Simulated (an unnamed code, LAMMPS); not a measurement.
# Structural relaxation of a frame of liquid aqueous FeCl2 from 298 K (333 atoms), part 3 of 3

Wanted: the relaxed structure of a frame of liquid aqueous FeCl2 from 298 K (333 atoms) and its electronic structure.

unnamed code; Kohn-Sham DFT, PBE, PAW (set soft_2), plane waves.

The cell: 109 O, 218 H, 2 Fe and 4 Cl. The network of contacts between molecules at the start is that of the classical potential that made the cell. The functional has no dispersion term. The density was typed from a rule of thumb and may lie off the real one at this temperature. Without a Hubbard term or exact exchange, open shells on Fe are likely too delocalised.

So far, density (g/cm³): step 5 (local order after relaxation) 1.10.

### Step 6. Single point at the relaxed geometry

One more single point at the end of the walk gives the fuller output and checks the residual forces.

input.yaml

```yaml
crystal:
  lattice:
    - [14.9357, 0.0, 0.0]
    - [0.0, 14.9357, 0.0]
    - [0.0, 0.0, 14.9357]
  atoms:
    - { symbol: O, position: [0.64537, 0.76482, 0.38532] }
    - { symbol: H, position: [0.64068, 0.72846, 0.44055] }
    - { symbol: H, position: [0.68439, 0.81646, 0.40171] }
    - { symbol: O, position: [0.20946, 0.26962, 0.56599] }
    - { symbol: H, position: [0.24284, 0.27101, 0.50863] }
    - { symbol: H, position: [0.15223, 0.23827, 0.55352] }
    - { symbol: O, position: [0.2684, 0.34361, 0.82902] }
    - { symbol: H, position: [0.22399, 0.30873, 0.86509] }
    - { symbol: H, position: [0.23825, 0.40284, 0.82416] }
    - { symbol: O, position: [0.54317, 0.21146, 0.88297] }
    - { symbol: H, position: [0.59931, 0.24458, 0.89658] }
    - { symbol: H, position: [0.49815, 0.26093, 0.87823] }
    - { symbol: O, position: [0.84619, 0.99072, 0.68425] }
    - { symbol: H, position: [0.82495, 0.93217, 0.66031] }
    - { symbol: H, position: [0.90086, 0.00089, 0.6488] }
    - { symbol: O, position: [0.77196, 0.19738, 0.52322] }
    - { symbol: H, position: [0.7645, 0.17221, 0.58544] }
    - { symbol: H, position: [0.71979, 0.23832, 0.51773] }
    - { symbol: O, position: [0.47643, 0.45683, 0.7152] }
    - { symbol: H, position: [0.48872, 0.51508, 0.74548] }
    - { symbol: H, position: [0.45825, 0.41836, 0.76674] }
    - { symbol: O, position: [0.46737, 0.77302, 0.36089] }
    - { symbol: H, position: [0.53301, 0.78133, 0.36998] }
    - { symbol: H, position: [0.45482, 0.78247, 0.29609] }
    - { symbol: O, position: [0.16027, 0.50262, 0.02442] }
    - { symbol: H, position: [0.15113, 0.5061, 0.95821] }
    - { symbol: H, position: [0.12869, 0.55279, 0.05327] }
    - { symbol: O, position: [0.02464, 0.45776, 0.7321] }
    - { symbol: H, position: [0.98617, 0.4054, 0.74798] }
    - { symbol: H, position: [0.06169, 0.44312, 0.67888] }
    - { symbol: O, position: [0.89026, 0.5939, 0.32899] }
    - { symbol: H, position: [0.90125, 0.53899, 0.36439] }
    [... 295 atom lines left out ...]
    - { symbol: Fe, position: [0.36673, 0.80483, 0.45121], spin: 4.0 }
    - { symbol: Fe, position: [0.29933, 0.94787, 0.8606], spin: 4.0 }
    - { symbol: Cl, position: [0.36746, 0.54053, 0.26718] }
    - { symbol: Cl, position: [0.60001, 0.83435, 0.68559] }
    - { symbol: Cl, position: [0.02809, 0.98411, 0.57923] }
    - { symbol: Cl, position: [0.08943, 0.67345, 0.36573] }
magnetization:
  spin_polarized: true
kpoints:
  mp_grid: { grid: [1, 1, 1] }
hamiltonian:
  xc: pbe
scf:
  occupations: { method: fermi_dirac, width: 0.025 }
  lower_state_search: "off"
output:
  forces: true
  stress: true
  populations: true
  dos:
    method: { smearing: { sigma: 0.15 } }
    de: 0.1
    projected: { site_lists: { Cl: [Cl], Fe: [Fe], H: [H], O: [O] } }
  eigenvalues: true
  write_density: true
  write_potential: true
  volumetric_format: npy
```

Started as:

```
$ dft run input.yaml --threads 8 --pin off --max-ram 15872MiB --backend cpu --events-out ev --progress --plain --runs-dir out
```

Numbers of over 12 decimals in the logs are rounded to 6 here.

Output:

```text
[...]
Crystal: 333 atoms, lattice volume = 3331.783 Å³
Basis set: ecut = 420 eV, 65117 PW (Γ), exchange–correlation on 200×200×200 points (8 copies of the dense FFT grid, shifted against one another)
Bands: 803, of which v1, the nominal top of the filled ones, is band 466 counted from 1 (465 counted from 0)
Symmetry: 1 space group operations
[...]
k-points: 1
[...]
Starting moments: Σ|m| = 8 μB on 2 of 333 sites
[...]
SCF iter   1: F=—  HF=-78870.483094 eV  |F-HF|=—  |Δ(HF+E_count)|=         —  Δρ=1.11e-1 (↑6.01e-2 ↓1.11e-1)  dr2=1.13e3  dr2_m=3.97e1  M=0.005 μB ∫|m|=0.606 μB  β_m=0.30  ethr=3.10e-3  ⟨swp⟩=6.5  Hψ=7968  notcnv=0  defer=403
[...]
SCF iter  39: F=-78656.951740 eV  HF=-78656.951740 eV  |F-HF|=7.08e-8  |Δ(HF+E_count)|=   2.64e-8  Δρ=1.17e-6 (↑9.06e-7 ↓1.17e-6)  dr2=7.48e-8  dr2_m=6.20e-9  M=8.000 μB ∫|m|=8.122 μB  ethr=1.07e-11  ⟨swp⟩=20.0  Hψ=16319  notcnv=0
SCF 1 converged in 39 iterations: F = -78656.951740 eV  dr2 = 7.48e-8
[...]
WARN: The input density's exchange-correlation potential varies sharply where the density is thin. Do not read a vacuum level from v_tot or v_xc, or from such a field of the output density. On a cell that repeats whose density bears no net charge and no dipole along the vacuum's axis use v_es (v_loc + v_h of the components); [...]
SCF converged after 39 iterations
Magnetization: 8.0000 μB (470.0000 up, 462.0000 down)
Absolute magnetization: 8.1216 μB (∫|ρ↑−ρ↓|, with the PAW one-centre terms)
[...]
Per-site moments (μB) at R_I (Å): [(0.000414939, 0.408413), (-1.1968418732374785e-6, 0.408413), (2.9792890511113328e-5, 0.411352), (5.8023271016953085e-6, 0.408967), (5.4257867359919615e-8, [...]
Free energy (F): -78656.951740 eV
[...]
Internal energy: -78656.951669 eV  (E = F + TS)
E sigma→0 (E₀):  -78656.951705 eV
Entropy (-TS):   -0.000071 eV (-0.000 meV/atom)
Fermi energy:    1.341089 eV
[...]
--- Forces (eV/Å), atoms counted from 1 ---
  atom   1  O      0.00030995    -0.00167325     0.00297561
  atom   2  H     -0.00049807     0.00170345    -0.00270905
  atom   3  H     -0.00075502    -0.00135945    -0.00029234
  atom   4  O      0.00462949     0.00424684     0.00362878
  atom   5  H     -0.00044441    -0.00078094    -0.00158059
  atom   6  H     -0.00073487    -0.00182951    -0.00273366
  atom   7  O     -0.00241797    -0.00163485     0.00132039
  atom   8  H      0.00284314     0.00094984    -0.00170428
  atom   9  H     -0.00045877     0.00142019     0.00010775
  atom  10  O     -0.00426966    -0.00455920    -0.00401542
  atom  11  H      0.00158917     0.00295974     0.00102263
  atom  12  H      0.00051316     0.00244491     0.00310047
  atom  13  O      0.00068370    -0.00217140    -0.00242521
  atom  14  H     -0.00039964     0.00077749     0.00087936
[...]
atom 332  Cl     0.00061534     0.00164501    -0.00152847
  atom 333  Cl    -0.00164365     0.00040665    -0.00106384
  max |Σ_I F_I| component: 1.12e-5 eV/Å
--- Stress (GPa, compression-positive) ---
        0.288758       0.019831      -0.004655
        0.019835       0.479066      -0.016145
       -0.004658      -0.016149       0.277736
  P = ⅓ Tr σ = 0.3485 GPa (3.485 kbar)
--- Band table (eV) ---
[...]
--- Löwdin populations: 333 sites ---
  site symbol       q [e]    m [muB]
     0      O      6.6800     0.0008
     1      H      0.6127     0.0000
     2      H      0.6120     0.0001
[...]
332     Cl      7.5429     0.0008
  spilling = 0.010197 (of n_electrons = 932.000000)
```

The job ended after 4.3 min (8 threads of Intel Xeon at 2.70GHz, shared host; peak memory 10 GiB).

The program notes that the exchange-correlation potential is rough where the density is thin.

The run gave:

```
free energy                                      : -78656.9517 eV
free energy per atom                             : -236.2071 eV/atom
SCF cycles                                       : 39
pressure                                         : 0.3485 GPa
r.m.s. force component                           : 0.00297 eV/Å
longest force                                    : 0.02893 eV/Å
Fermi energy                                     : 1.341 eV
gap (highest filled to lowest empty level) : 0.4481 eV
total moment                                     : 8 μB
absolute moment                                  : 8.122 μB
spilling of the projection                       : 0.0102
```

Löwdin charges by element and coordination (they lack the spilled electrons, 0.029 e an atom on average):

| element | coordination | atoms | mean charge (e) | spread | least | most |
| --- | --- | --- | --- | --- | --- | --- |
| Cl | all | 4 | -0.553 | 0.015 | -0.579 | -0.543 |
| Fe | all | 2 | 1.28 | 0 | 1.28 | 1.28 |
| H | all | 218 | 0.385 | 0.0087 | 0.365 | 0.417 |
| O | all | 109 | -0.687 | 0.0162 | -0.740 | -0.654 |
| O | 2 | 97 | -0.683 | 0.0131 | -0.740 | -0.654 |
| O | 3 | 12 | -0.714 | 0.0115 | -0.729 | -0.693 |

Magnetic moments by element and coordination:

| element | coordination | atoms | mean moment (μB) | spread | least | most |
| --- | --- | --- | --- | --- | --- | --- |
| Cl | all | 4 | 5.0e-4 | 3.0e-4 | 1.0e-4 | 9.0e-4 |
| Fe | all | 2 | 3.39 | 0.001 | 3.39 | 3.39 |
| H | all | 218 | 1.0e-4 | 3.0e-4 | 0 | 0.0018 |
| O | all | 109 | 0.002 | 0.0054 | 0 | 0.0228 |
| O | 2 | 97 | 1.0e-4 | 2.0e-4 | 0 | 9.0e-4 |
| O | 3 | 12 | 0.0171 | 0.0025 | 0.0135 | 0.0228 |

States in the cell by windows of 1 eV, zero at the Fermi level; the larger projections on atomic orbitals stand beside the total:

| from (eV) | to (eV) | total up | total down | O p | H s | O s |
| --- | --- | --- | --- | --- | --- | --- |
| -18 | -17 | 0.0 | 0.0 | 0.0 | 0.0 | 0.0 |
| -17 | -16 | 1.5 | 1.5 | 0.0 | 0.2 | 0.0 |
| -16 | -15 | 2.5 | 2.5 | 0.0 | 0.2 | 0.0 |
| -15 | -12 | 0.0 | 0.0 | 0.0 | 0.0 | 0.0 |
| -12 | -11 | 0.2 | 0.2 | 0.2 | 0.1 | 0.0 |
| -11 | -10 | 54.9 | 54.4 | 75.7 | 31.5 | 0.1 |
| -10 | -9 | 53.8 | 54.4 | 75.8 | 30.7 | 0.2 |
| -9 | -8 | 6.3 | 5.4 | 8.6 | 1.3 | 0.9 |
| -8 | -7 | 39.1 | 39.3 | 60.0 | 8.2 | 8.0 |
| -7 | -6 | 40.5 | 40.9 | 67.0 | 5.2 | 7.6 |
| -6 | -5 | 30.8 | 28.7 | 52.3 | 1.6 | 3.5 |
| -5 | -4 | 97.6 | 99.6 | 182.5 | 1.2 | 0.3 |
| -4 | -3 | 19.8 | 16.2 | 21.9 | 0.3 | 0.1 |
| -3 | -2 | 3.8 | 0.0 | 0.7 | 0.0 | 0.1 |
| -2 | -1 | 2.2 | 0.0 | 0.5 | 0.0 | 0.1 |
| -1 | 0 | 0.0 | 2.0 | 0.0 | 0.0 | 0.0 |
| 0 | 1 | 0.0 | 4.0 | 0.2 | 0.0 | 0.0 |
| 1 | 2 | 1.5 | 4.6 | 0.4 | 1.9 | 0.8 |
| 2 | 3 | 9.2 | 9.9 | 1.2 | 10.3 | 3.3 |
| 3 | 4 | 16.1 | 16.2 | 2.2 | 16.3 | 4.7 |
| 4 | 5 | 25.2 | 25.0 | 3.1 | 18.9 | 4.4 |

Between -26 and -18 eV lie 218 more states.

The levels nearest the highest filled one (over half full), pooled over k-points and spins:

| level less the highest filled one (eV) | occupation |
| --- | --- |
| -1.94 | 1 |
| -1.89 | 1 |
| -1.68 | 1 |
| -1.54 | 1 |
| -0.0426 | 1 |
| 0 | 1 |
| 0.448 | 0 |
| 0.563 | 0 |
| 0.569 | 0 |
| 0.589 | 0 |
| 1.43 | 0 |
| 1.44 | 0 |

Spin density in the bc plane at fractional x = 0.031, with atoms of O and H and Cl within 0.2 Å of it.

Ten even steps from '0' (-5.80 × 1e-3 e/Å³) to '9' (3.61 × 1e-3 e/Å³), each cell a mean:
```
6866666666666666666666666666666666666666666
6666666666666666666666666666666666666666666
6666666666666666666666666666666666666656357
6666666666666666666666666666666666666665026
6666666666666666666666666666666666666666556
6666666666666666666666666666666666666666666
6666666666666666666666666666666666666666666
6666666666666666666666666666666666666666666
6666666666666666666666666666666666666666666
6666666666666666666666666666666666666666666
6666666666666666666666666666666666666666666
6666666666666666666666666666666666655666666
6666666666666666666666666666666565984656566
6666666666666666666666666666666665896666666
6666666666666666666666666666666666666666666
6666666666666666666666666666666666666666666
6666666666666666666666666666666666666666666
6666666666666666666666666666666666666666666
6666666666666666666666666666666666666666666
6666666666666666666666666666666666666666666
6666666666666666666666666666666666666666666
6666666666666666666666666666666666666666666
6666666666666666666666666666666666666666666
6666666666666666666666666666666666666666666
```
Columns run along b (14.9 Å), rows up along c (14.9 Å). Atoms in or near the plane, at fractional coordinates: O at (0.46, 0.73), O at (0.20, 0.52), H at (0.14, 0.55), H at (0.90, 0.71), O at (0.19, 0.34), H at (0.19, 0.40), O at (0.02, 0.98), O at (0.64, 0.91), H at (0.80, 0.03), Cl at (0.98, 0.58).

Electrostatic potential energy in the bc plane at fractional x = 0.031, with atoms of O and H and Cl within 0.2 Å of it. With pseudopotentials it is smooth inside the atoms' cores, unlike the true potential.

Values in eV, 13 rows by 16 columns, each cell a mean:
```
-17  -1   4   4   1   0   4   5   5   1 -12  -3   3   4   4  -1
  4   4   4   4   4   4   4   4   5  -1 -18   0   4   4   3   3
  4   4   2   4   4   4   3  -2   4   4   2   4   5  -4 -14   3
  5   4  -1   3   5   4  -3 -24  -1   4   5   5   5   1 -16   1
 -4   4   4   4   4   4   3   0   4   4   5   4   5   4   2  -6
-19   0 -14 -13   0   4   5   4   4   4   4   3   4   4   2 -22
  3   4  -3 -13   2   4   4   3   4   4   4   4   3   2  -4   1
  5   4  -2 -11   3   4   2  -6   3   4   1   1   1  -3  -3   4
  4   4  -9 -20   2   4   4   4   4   4  -1   0   4   3   3   4
  4   4   3   2   4   4   4   4   5   4   4   5   5   5   4   4
-10   3   4   4   4   1   2   4   4   1   3   4   5   5   5   2
-11   3   4   4   4   2   2   4   4   2   3   4   4   4   4   1
-11   1   4   4   4   3   4   4   4   4   4   4  -5  -4   4   2
```
Columns run along b (14.9 Å; values clipped at the 3rd and 97th percentile), rows up along c (14.9 Å). Atoms in or near the plane, at fractional coordinates: O at (0.46, 0.73), O at (0.20, 0.52), H at (0.14, 0.55), H at (0.90, 0.71), O at (0.19, 0.34), H at (0.19, 0.40), O at (0.02, 0.98), O at (0.64, 0.91), H at (0.80, 0.03), Cl at (0.98, 0.58).

Mean Löwdin charges: Cl -0.55, Fe +1.28, H +0.39, O -0.69 e (they miss 1.0 % of the electrons, so they add up to more than the cell's charge). The cell holds a total moment of 8.00 μB; no search proves this magnetic order the lowest.

The surroundings of Fe328, one of the 2 Fe atoms, nearest first, numbered as they follow in the input and with coordinates relative to it.

| atom | x | y | z | distance (Å) | bonds | Löwdin charge (e) | moment (μB) |
| --- | --- | --- | --- | --- | --- | --- | --- |
| Fe328 | 0.00 | 0.00 | 0.00 | 0.00 | 6 | 1.28 | 3.39 |
| O22 | 1.50 | -0.48 | -1.35 | 2.07 | 3 | -0.73 | 0.02 |
| O145 | 0.06 | -1.57 | 1.38 | 2.09 | 3 | -0.73 | 0.02 |
| O61 | 1.22 | 1.15 | 1.35 | 2.15 | 3 | -0.73 | 0.02 |
| O259 | -1.13 | -1.17 | -1.43 | 2.16 | 3 | -0.71 | 0.02 |
| O127 | -0.39 | 1.90 | -1.12 | 2.24 | 3 | -0.70 | 0.01 |
| O169 | -1.92 | 0.53 | 1.05 | 2.25 | 3 | -0.69 | 0.01 |
| H24 | 1.32 | -0.33 | -2.32 | 2.69 | 1 | 0.39 | 0.00 |

The column of bonds counts only the pairs H-O within 1.21 Å, O-Fe within 2.62 Å; other neighbours, such as metal atoms beside each other in a compound, aren't counted, and periodic images can show an atom twice.

### Step 7. What came out

| Quantity | Value |
| --- | --- |
| energy change in the relaxation | -59.66 meV/atom |
| r.m.s. displacement | 0.921 Å |
| largest displacement | 2.618 Å |
| free energy per atom | -236.2071 eV/atom |
| pressure | 0.3485 GPa |
| r.m.s. force component | 0.00297 eV/Å |
| gap (highest filled to lowest empty level) | 0.4481 eV |
| wall time of the 3 DFT runs | 85 min |

In words: Relaxation lowers the energy by 59.7 meV/atom and moves atoms by 0.92 Å r.m.s.; the r.m.s. force component goes from 0.53 to 0.0030 eV/Å. By the final cutoffs no bond was broken or made. First to last step the energy falls by 19.866 eV; the largest move, 2.62 Å, is that of H95. The O-Fe bonds change most in mean length: from 2.035 Å (spread 0.038) to 2.158 Å (spread 0.061). Counting bonds as in the table, all Fe atoms have 6, all H atoms have 1 and 89 % of O atoms have 2 bonded neighbours. The 109 water molecules hold 3.5 hydrogen bonds each to other water on average, with a mean O–O distance of 2.74 Å. The highest filled and lowest empty levels differ by 0.448 eV (at Γ alone); a semilocal functional tends to put such gaps too low. In a disordered cell it changes from sample to sample and from frame to frame. The cell holds a total moment of 8.00 μB; no search proves this magnetic order the lowest.

**Limits.** In the spin-polarised runs the search for a state of lower energy was switched off. The network of contacts between molecules at the start is that of the classical potential that made the cell; in DFT atoms moved by 0.92 Å r.m.s. The run was spin polarised, started with 2 parallel moments, ending at 8.0 μB in the cell; that starting order needn't be the real material's, and it bears on forces, charges and levels. With open d shells in the cell, the gap can be one between d levels of these ions, not the gap of the host.

[Logs are printed without paths, hosts, clocks, repeated set-up lines and the standing remarks that a program may print on its own settings, such as how far it seeks lower states.]

[Hosts, paths, dates, database ids (printed as entryN), source tags and the programs' standing remarks are cut or masked in the printed files.]
